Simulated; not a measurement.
# How settings change the result for generalised stacking fault on (110) of a LiCl-LiBr solid solution (56 atoms)

One fixed geometry of generalised stacking fault on (110) of a LiCl-LiBr solid solution (56 atoms) is solved on a ladder of settings. A setting counts as converged where the r.m.s. difference of forces stays under 1 % of the r.m.s. force.

Program: an electronic-structure code. Level of theory: Kohn-Sham DFT, PBE, PAW (set soft_2), plane waves. Results are calculated unless marked as measured.

**1. The structure**

The cell holds 56 atoms: 28 Li, 10 Br and 18 Cl. Cell: a = 7.448 Å, b = 5.266 Å, c = 26.333 Å, α = 90.0°, β = 85.9°, γ = 90.0°. It derives from LiCl and LiBr. Rock-salt LiCl lattice (a = 5.2663 Å, the value set for the mixture), cell with z along [110], 2 x 1 x 7 periods; the third cell vector is tilted by 0.500 of 1/2[1-10] and lengthened by 0.2 Å, so the cell holds one fault; displaced by a Gaussian of 0.01 Å; 10 of 28 Cl sites given to Br at random (lattice constant by Vegard's rule between LiCl and LiBr).

Before any run, some limits are plain. The cell is under 6 Å thick along one periodic direction, so every atom has periodic images of itself close by, which move with it. The host structure and its lattice constant were typed by rule, without a check against the phase diagram.

**2. Plane-wave single point**

This run is the reference for what follows, at a cutoff of 420 eV.

input.yaml reads:

```yaml
crystal:
  lattice:
    - [7.44767, 0.0, 0.0]
    - [0.0, 5.2663, 0.0]
    - [1.86192, 0.0, 26.26686]
  atoms:
    - { symbol: Li, position: [0.75379, 0.00218, 0.992] }
    - { symbol: Br, position: [0.73215, 0.0014, 0.07085] }
    - { symbol: Li, position: [0.965, 0.99891, 0.14148] }
    - { symbol: Cl, position: [0.69578, 0.00223, 0.21221] }
    - { symbol: Li, position: [0.93014, 0.00101, 0.28303] }
    - { symbol: Cl, position: [0.66066, 0.00063, 0.35393] }
    - { symbol: Li, position: [0.89233, 0.00064, 0.42515] }
    - { symbol: Cl, position: [0.62593, 0.00185, 0.49638] }
    - { symbol: Li, position: [0.86032, 0.00041, 0.56668] }
    - { symbol: Cl, position: [0.5917, 0.00094, 0.63754] }
    - { symbol: Li, position: [0.82422, 0.00077, 0.70841] }
    - { symbol: Cl, position: [0.5553, 0.99799, 0.77951] }
    - { symbol: Li, position: [0.7868, 0.9998, 0.85007] }
    - { symbol: Cl, position: [0.51973, 0.00101, 0.92026] }
    - { symbol: Li, position: [0.25362, 0.00418, 0.99257] }
    - { symbol: Br, position: [0.23323, 0.00428, 0.07067] }
    - { symbol: Li, position: [0.46356, 0.00107, 0.14098] }
    - { symbol: Cl, position: [0.19521, 0.00244, 0.2126] }
    - { symbol: Li, position: [0.42839, 0.00086, 0.28323] }
    - { symbol: Br, position: [0.16048, 0.99656, 0.35332] }
    - { symbol: Li, position: [0.39246, 0.00205, 0.42486] }
    - { symbol: Cl, position: [0.12766, 0.99816, 0.49573] }
    - { symbol: Li, position: [0.35869, 0.00032, 0.5666] }
    - { symbol: Cl, position: [0.09274, 0.00087, 0.63782] }
    - { symbol: Li, position: [0.32416, 0.99943, 0.70851] }
    - { symbol: Cl, position: [0.05528, 0.99911, 0.77891] }
    - { symbol: Li, position: [0.28332, 0.99848, 0.84995] }
    - { symbol: Cl, position: [0.01942, 0.99613, 0.92143] }
    - { symbol: Li, position: [0.23523, 0.5052, 0.07052] }
    - { symbol: Cl, position: [0.96757, 0.4995, 0.14101] }
    - { symbol: Li, position: [0.19738, 0.5011, 0.2122] }
    - { symbol: Cl, position: [0.92924, 0.50118, 0.28328] }
    - { symbol: Li, position: [0.16023, 0.49792, 0.35374] }
    - { symbol: Br, position: [0.89106, 0.49807, 0.42484] }
    - { symbol: Li, position: [0.128, 0.49838, 0.49532] }
    - { symbol: Cl, position: [0.85802, 0.49676, 0.56652] }
    - { symbol: Li, position: [0.09385, 0.49957, 0.63784] }
    - { symbol: Cl, position: [0.82153, 0.50368, 0.70815] }
    - { symbol: Li, position: [0.05526, 0.50033, 0.77933] }
    - { symbol: Cl, position: [0.78832, 0.49983, 0.85063] }
    - { symbol: Li, position: [0.01809, 0.50126, 0.92124] }
    - { symbol: Cl, position: [0.75362, 0.50093, 0.99157] }
    - { symbol: Li, position: [0.73344, 0.50282, 0.07082] }
    - { symbol: Br, position: [0.46375, 0.50002, 0.14193] }
    - { symbol: Li, position: [0.69694, 0.49862, 0.21185] }
    - { symbol: Br, position: [0.42948, 0.50284, 0.28276] }
    - { symbol: Li, position: [0.66265, 0.49897, 0.3542] }
    - { symbol: Br, position: [0.39192, 0.50279, 0.42484] }
    - { symbol: Li, position: [0.62669, 0.49823, 0.49621] }
    - { symbol: Cl, position: [0.35699, 0.49874, 0.56729] }
    - { symbol: Li, position: [0.59057, 0.49871, 0.6377] }
    - { symbol: Br, position: [0.3227, 0.49958, 0.70849] }
    - { symbol: Li, position: [0.555, 0.50001, 0.77954] }
    - { symbol: Br, position: [0.28522, 0.50152, 0.85002] }
    - { symbol: Li, position: [0.51869, 0.49745, 0.92088] }
    - { symbol: Br, position: [0.25107, 0.50399, 0.99235] }
kpoints:
  mp_grid: { grid: [2, 3, 1] }
hamiltonian:
  xc: pbe
scf:
  occupations: { method: gaussian, width: 0.025 }
output:
  forces: true
  stress: true
  populations: true
  dos:
    method: { smearing: { sigma: 0.15 } }
    de: 0.1
    projected: { site_lists: { Br: [Br], Cl: [Cl], Li: [Li] } }
  eigenvalues: true
  write_density: true
  write_potential: true
  volumetric_format: npy
```

Command:

```
dft run input.yaml --threads 4 --pin off --max-ram 8192MiB --backend cpu --events-out ev --progress --plain --runs-dir out
```

Numbers of over 12 decimals in the logs are rounded to 6 here.

The program printed:

```text
Engine: dft, x86_64-unknown-linux-gnu
Pseudopotentials: kind: paw
Pseudopotential: Li, paw, valence charge 3, recommended cutoff 420 eV (normal), Li.paw
Pseudopotential: Br, paw, valence charge 7, recommended cutoff 420 eV (normal), Br.paw
Pseudopotential: Cl, paw, valence charge 7, recommended cutoff 420 eV (normal), Cl.paw
[... 5 lines on functional and potentials left out ...]
Crystal: 56 atoms, lattice volume = 1030.230 Å³
Basis set: ecut = 420 eV, 20201 PW (Γ), exchange–correlation on 100×72×360 points (8 copies of the dense FFT grid, shifted against one another)
Bands: 196, of which v1, the nominal top of the filled ones, is band 140 counted from 1 (139 counted from 0)
Symmetry: 1 space group operations
Space group: P1 (ITA 1), of the structure as read, at distance tolerance 1.0e-4 Å
k-points: 4 of 6 (time reversal used)
[... 7 lines on functional and potentials left out ...]
Initial density: superposition of atomic densities (neutral atoms: chi_scale 0, normalization atom), corrected by the library's trained network
Initial wavefunctions: pseudopotential atomic-orbital guess
Functional: x = pbe(κ = 0.804, μ = 0.219515), c = pbe(β = 0.066725)
SCF iter   1: F=—  HF=-53087.930042 eV  |F-HF|=—  |Δ(HF+E_count)|=         —  Δρ=3.89e-4  dr2=7.34e-3  ethr=1.77e-3  ⟨swp⟩=8.2  Hψ=3720  notcnv=0  defer=131
preconditioner: auto → Resta (q_TF=auto, 2.196 Å⁻¹)  ε∞=2.9  [insulator: Δε(μ)=5.256 eV  Ē_g=12.514 eV  σ=0.025 eV  W_gap=1.00  n_scr=186 (ndim 8)  ℏωp=17.3 eV  f_vac=0.002  D(μ)=0.00/eV (n_scr^D=0)  ε∞_Penn≈2.9]
SCF iter   2: F=—  HF=-53087.925850 eV  |F-HF|=—  |Δ(HF+E_count)|=   4.19e-3  Δρ=2.49e-4  dr2=2.67e-3  ethr=2.62e-6  ⟨swp⟩=3.5  Hψ=1720  notcnv=0  defer=182
SCF iter   3: F=—  HF=-53087.924937 eV  |F-HF|=—  |Δ(HF+E_count)|=   9.13e-4  Δρ=1.12e-4  dr2=3.42e-4  ethr=9.54e-7  ⟨swp⟩=2.0  Hψ=953  notcnv=0  defer=182
SCF iter   4: F=—  HF=-53087.924856 eV  |F-HF|=—  |Δ(HF+E_count)|=   8.05e-5  Δρ=5.17e-5  dr2=6.99e-5  ethr=1.22e-7  ⟨swp⟩=2.0  Hψ=808  notcnv=0  defer=182
SCF iter   5: F=—  HF=-53087.924260 eV  |F-HF|=—  |Δ(HF+E_count)|=   5.97e-4  Δρ=1.36e-5  dr2=4.47e-6  ethr=2.50e-8  ⟨swp⟩=2.0  Hψ=1292  notcnv=0  defer=196
SCF iter   6: F=—  HF=-53087.924260 eV  |F-HF|=—  |Δ(HF+E_count)|=   2.86e-8  Δρ=4.22e-6  dr2=3.89e-7  ethr=1.60e-9  ⟨swp⟩=2.0  Hψ=921  notcnv=0  defer=196
SCF iter   7: F=-53087.924260 eV  HF=-53087.924260 eV  |F-HF|=2.13e-8  |Δ(HF+E_count)|=   7.83e-8  Δρ=1.27e-6  dr2=3.64e-8  ethr=3.57e-11  ⟨swp⟩=28.8  Hψ=8397  notcnv=0
SCF 1 converged in 7 iterations: F = -53087.924260 eV  dr2 = 3.64e-8
  greatest PAW one-centre occupation: 1.000 electrons in one spin orbital (limit 2), on the Li atom at site 14 (counted from 0), in its partial waves of l = 0
SCF converged after 7 iterations
Free energy (F): -53087.924260 eV
Harris-Foulkes:  -53087.924260 eV  (|F-HF|=2.13e-8)
Internal energy: -53087.924260 eV  (E = F + TS)
E sigma→0 (E₀):  -53087.924260 eV
Fermi energy:    4.827254 eV
--- Per-component energies (eV) ---
  E_band       = -2898.075775
  E_kinetic    = 4873.528288
  E_local      = -9225.742950  (includes V_loc(G=0)·N_el)
  E_nonlocal   = 289.389542
  E_hartree    = 2617.740400
  E_xc         = -4899.456189
  E_vxc        = -3652.556325  (∫ρ·V_xc dr)
  E_paw        = -34923.576835  (= ΣΔE_a)
  E_vpaw       = -418.179374  (= ΣTr[D̂ρ^β])
  E_aug_tail   = 0.002047  (compensation charges beyond the density's cutoff)
  E_ewald      = -11819.808562
  E_smearing   = -0.000000  (= −TS)
  E_closure    = -0.000000  (closes the sum)
  Σ components = -53087.924260   (vs F -53087.924260, Δ=0.00e0)
--- Forces (eV/Å), atoms counted from 1 ---
  atom   1  Li     0.01280276     0.00041648    -2.41327729
  atom   2  Br     0.03376360    -0.01337885     2.31097813
  atom   3  Li     0.00113009     0.00753557     0.17848755
  atom   4  Cl     0.08290468    -0.01449630     0.02133072
  atom   5  Li    -0.14667427    -0.00044465    -0.14462937
  atom   6  Cl     0.02474178     0.00774839    -0.00769999
  atom   7  Li    -0.11903931    -0.01884050     0.11117330
  atom   8  Cl    -0.00410332    -0.02836593     0.02937170
  atom   9  Li    -0.01303342     0.00018382     0.01331854
  atom  10  Cl     0.02690949    -0.01293532    -0.02071666
  atom  11  Li    -0.01285169    -0.00487348    -0.01214798
  atom  12  Cl     0.05878337     0.03284843    -0.00317898
  atom  13  Li    -0.00788351    -0.00187495     0.00721308
  atom  14  Cl     0.05917412     0.01015035     0.16064214
[...]
atom  55  Li     0.23946542     0.00753691     0.07315080
  atom  56  Br     0.00161715    -0.03444481    -2.68409028
  max |Σ_I F_I| component: 1.54e-4 eV/Å
--- Stress (GPa, compression-positive) ---
        0.654738      -0.003777       0.006979
       -0.003777       0.788119       0.001643
        0.006979       0.001643       2.799533
  P = ⅓ Tr σ = 1.4141 GPa (14.141 kbar)
--- Band table (eV) ---
  k-point 0: bands = ["-42.1334", "-42.1251", "-42.1217", "-42.1180", [... 180 levels ...], "10.9393", "11.1725", "11.2089", "11.2138", "11.2516", "11.2675", "11.3040", "11.3610", "11.4219", "11.4657", "11.4804", "11.5054"]
[...]
--- Löwdin populations: 56 sites ---
  site symbol       q [e]
     0     Li      2.3224
     1     Br      7.5623
     2     Li      2.3400
[...]
55     Br      7.5617
  spilling = 0.006227 (of n_electrons = 280.000000)
```

Elapsed: 17 s, on 4 threads of AMD EPYC 9R45, shared host; peak memory 3 GiB.

Read from the output:

| Quantity | Value |
| --- | --- |
| free energy | -53087.9243 eV |
| free energy per atom | -947.9986 eV/atom |
| SCF cycles | 7 |
| pressure | 1.414 GPa |
| r.m.s. force component | 0.5037 eV/Å |
| longest force | 2.684 eV/Å |
| Fermi energy | 4.827 eV |
| gap (highest filled to lowest empty level) | 5.327 eV |
| spilling of the projection | 0.006227 |

The r.m.s. force component of 0.50 eV/Å and the pressure of 1.4 GPa set the scale for the differences below.

**3. Γ point alone**

Dropping to Γ tests how far the cell itself samples the zone.

Changes to input.yaml since step 2:

```diff
@@ -8,3 +8,3 @@
 kpoints:
-  mp_grid: { grid: [2, 3, 1] }
+  mp_grid: { grid: [1, 1, 1] }
 hamiltonian:
@@ -22,4 +22 @@
   eigenvalues: true
-  write_density: true
-  write_potential: true
-  volumetric_format: npy
```

The program printed:

```text
[...]
Crystal: 56 atoms, lattice volume = 1030.230 Å³
Basis set: ecut = 420 eV, 20201 PW (Γ), exchange–correlation on 100×72×360 points (8 copies of the dense FFT grid, shifted against one another)
Bands: 196, of which v1, the nominal top of the filled ones, is band 140 counted from 1 (139 counted from 0)
Symmetry: 1 space group operations
[...]
k-points: 1
[...]
SCF iter   1: F=—  HF=-53089.333770 eV  |F-HF|=—  |Δ(HF+E_count)|=         —  Δρ=2.97e-3  dr2=6.39e-2  ethr=1.77e-3  ⟨swp⟩=8.0  Hψ=911  notcnv=0  defer=39
[...]
SCF iter   7: F=-53089.354960 eV  HF=-53089.354960 eV  |F-HF|=1.55e-8  |Δ(HF+E_count)|=   2.72e-7  Δρ=9.86e-7  dr2=1.56e-8  ethr=3.57e-11  ⟨swp⟩=21.0  Hψ=1488  notcnv=0
SCF 1 converged in 7 iterations: F = -53089.354960 eV  dr2 = 1.56e-8
[...]
SCF converged after 7 iterations
Free energy (F): -53089.354960 eV
[...]
Internal energy: -53089.354960 eV  (E = F + TS)
E sigma→0 (E₀):  -53089.354960 eV
Fermi energy:    4.845444 eV
[...]
--- Forces (eV/Å), atoms counted from 1 ---
  atom   1  Li     0.01355200    -0.00244567    -2.56789945
  atom   2  Br     0.00983354    -0.01436577     2.40937562
  atom   3  Li     0.00772096     0.01042111     0.15789333
  atom   4  Cl     0.03285526    -0.01617491     0.02580578
  atom   5  Li    -0.15589475    -0.00051919    -0.13899673
  atom   6  Cl     0.01590935     0.00975060     0.02223445
  atom   7  Li    -0.12869614    -0.02171992     0.10739334
  atom   8  Cl     0.00784208    -0.02447835    -0.01054494
  atom   9  Li    -0.01912530    -0.00210743     0.01017429
  atom  10  Cl     0.01050000    -0.01310050     0.00324143
  atom  11  Li    -0.02126748    -0.00389522    -0.01514318
  atom  12  Cl     0.01812120     0.02915670    -0.00049228
  atom  13  Li    -0.00082306    -0.00207407     0.01296009
  atom  14  Cl     0.01860432     0.01050373     0.16083301
[...]
atom  55  Li     0.25064093     0.01296341     0.07271123
  atom  56  Br     0.00279827    -0.02574823    -2.70843321
  max |Σ_I F_I| component: 5.50e-5 eV/Å
--- Stress (GPa, compression-positive) ---
        3.169722      -0.003660       0.009814
       -0.003660      -2.779591       0.001496
        0.009815       0.001496       1.919194
  P = ⅓ Tr σ = 0.7698 GPa (7.698 kbar)
--- Band table (eV) ---
[...]
--- Löwdin populations: 56 sites ---
  site symbol       q [e]
     0     Li      2.2935
     1     Br      7.5795
     2     Li      2.3094
[...]
55     Br      7.5754
  spilling = 0.006597 (of n_electrons = 280.000000)
```

Elapsed: 2.6 s, on 4 threads; peak memory 1 GiB; 9.2 s of CPU time.

Forces differ from the reference by 35 meV/Å r.m.s., 7.0 % of their size, far over a tolerance of 1 %; the energy by -26 meV/atom, the pressure by -0.64 GPa and the gap by -0.0079 eV. The setting is coarser than the default on purpose.

**4. Support functions medium**

With localised support functions most steps grow linearly with size, though the diagonalisation grows faster unless the density matrix is cut; this run measures error and cost at this size. The level medium gives here a grid of 36×24×120 points and a radius of 3.97 Å.

This step: Kohn-Sham DFT, PBE, PAW (set soft_2), localised support functions (medium).

input.yaml, the sections that differ from step 3:

```yaml
kpoints:
  mp_grid: { grid: [2, 3, 1] }
scf:
  occupations: { method: gaussian, width: 0.025 }
  eigensolver: { kind: { support_functions: { accuracy: medium } } }
  mixing: { beta: 0.2 }
  max_iter: 150
output:
  forces: true
  stress: true
# crystal, hamiltonian: as in step 3
```

The program printed:

```text
Warning: scf.eigensolver.kind.support_functions: disabling space-group detection — the functions' gradient is summed over unrotated k-points, so no spatial operation reduces the k-mesh or symmetrises the density; time reversal is kept, so that k and −k are solved as one point where they differ and the mesh holds both, and exact exchange and, on two spinor components, a DFT+U term hold to it where the run has them: [...]
settings of this run that can trade accuracy for cost: scf.eigensolver.kind.support_functions [...]
[...]
Crystal: 56 atoms, lattice volume = 1030.230 Å³
Basis set: ecut = 420 eV, 20201 PW (Γ), exchange–correlation on 100×72×360 points (8 copies of the dense FFT grid, shifted against one another)
Bands: 168, of which v1, the nominal top of the filled ones, is band 140 counted from 1 (139 counted from 0)
Symmetry: 1 space group operations
k-points: 4 of 6 (time reversal used)
[...]
Eigensolver: Support functions (medium, 36×24×120 points, laid for a spacing of at most 0.228497 Å, radius 3.967918 Å, 3 species' potentials softened for the grid, 3 wholly corrected for its errors in the mean over positions, 3 with the egg-box correction, energy correction by stochastic trace)
[...]
SCF iter   1: F=—  HF=-53084.798066 eV  |F-HF|=—  |Δ(HF+E_count)|=         —  Δρ=2.54e-2  dr2=6.81e0  ethr=1.00e-1
[...]
SCF iter  16: F=—  HF=-53087.932531 eV  |F-HF|=—  |Δ(HF+E_count)|=   2.46e-4  Δρ=1.40e-5  dr2=2.24e-6  ethr=1.17e-9  κ⁻¹=2.7e-5(r=7)
SCF iter  17: F=-53087.932747 eV  HF=-53087.932747 eV  |F-HF|=3.08e-8  |Δ(HF+E_count)|=   2.15e-4  Δρ=4.29e-6  dr2=2.48e-7  ethr=7.99e-10
SCF 1 converged in 17 iterations: F = -53087.938279 eV  dr2 = 2.48e-7
[...]
SCF converged after 17 iterations
Stability not checked: this state was not tested for a lower state beside it, because the mixer in use, unlike msr1, does not test its closes by its own steps (another_mixer; see scf.mixing.algorithm and scf.lower_state_search)
Free energy (F): -53087.938279 eV
[...]
Internal energy: -53087.938279 eV  (E = F + TS)
E sigma→0 (E₀):  -53087.938279 eV
Fermi energy:    4.827352 eV
[...]
Σ components = -53087.938279   (vs F -53087.938279, Δ=0.00e0)
--- Forces (eV/Å), atoms counted from 1 ---
  atom   1  Li     0.01280827     0.00038712    -2.41370857
  atom   2  Br     0.03371285    -0.01336548     2.31132066
  atom   3  Li     0.00095912     0.00753465     0.17879494
  atom   4  Cl     0.08298401    -0.01448589     0.02142995
[...]
atom  56  Br     0.00148551    -0.03435680    -2.68430346
  max |Σ_I F_I| component: 1.44e-3 eV/Å
--- Stress (GPa, compression-positive) ---
        0.656407      -0.003807       0.007411
       -0.003807       0.788986       0.001643
        0.007411       0.001643       2.800545
  P = ⅓ Tr σ = 1.4153 GPa (14.153 kbar)
--- Band table (eV) ---
[...]
guard bands above this table: 24 of the run's 168 bands (output.publish_guard_bands: true publishes all)
[...]
```

Wall time 46 s (4 threads); peak memory 1.6 GiB; 2.9 min of CPU time.

The program notes that the band table was not solved further than the SCF left it and it switched symmetry off.

Keys that differ from the reference: support_functions.accuracy = "medium", scf.max_iter = 150 and scf.mixing.beta = 0.2.

Forces differ from the reference by 0.13 meV/Å r.m.s., 0.026 % of their size, well within a tolerance of 1 %; the energy by -0.25 meV/atom. It took 46 s and 17 cycles; the reference's time can't be set against it, since the two runs asked for unlike analyses.

(Continued in part 2 of 2.)

[Logs are printed without paths, hosts, clocks, repeated set-up lines and the standing remarks that a program may print on its own settings, such as how far it seeks lower states.]

[Hosts, paths, dates, database ids (printed as entryN), source tags and the programs' standing remarks are cut or masked in the printed files.]
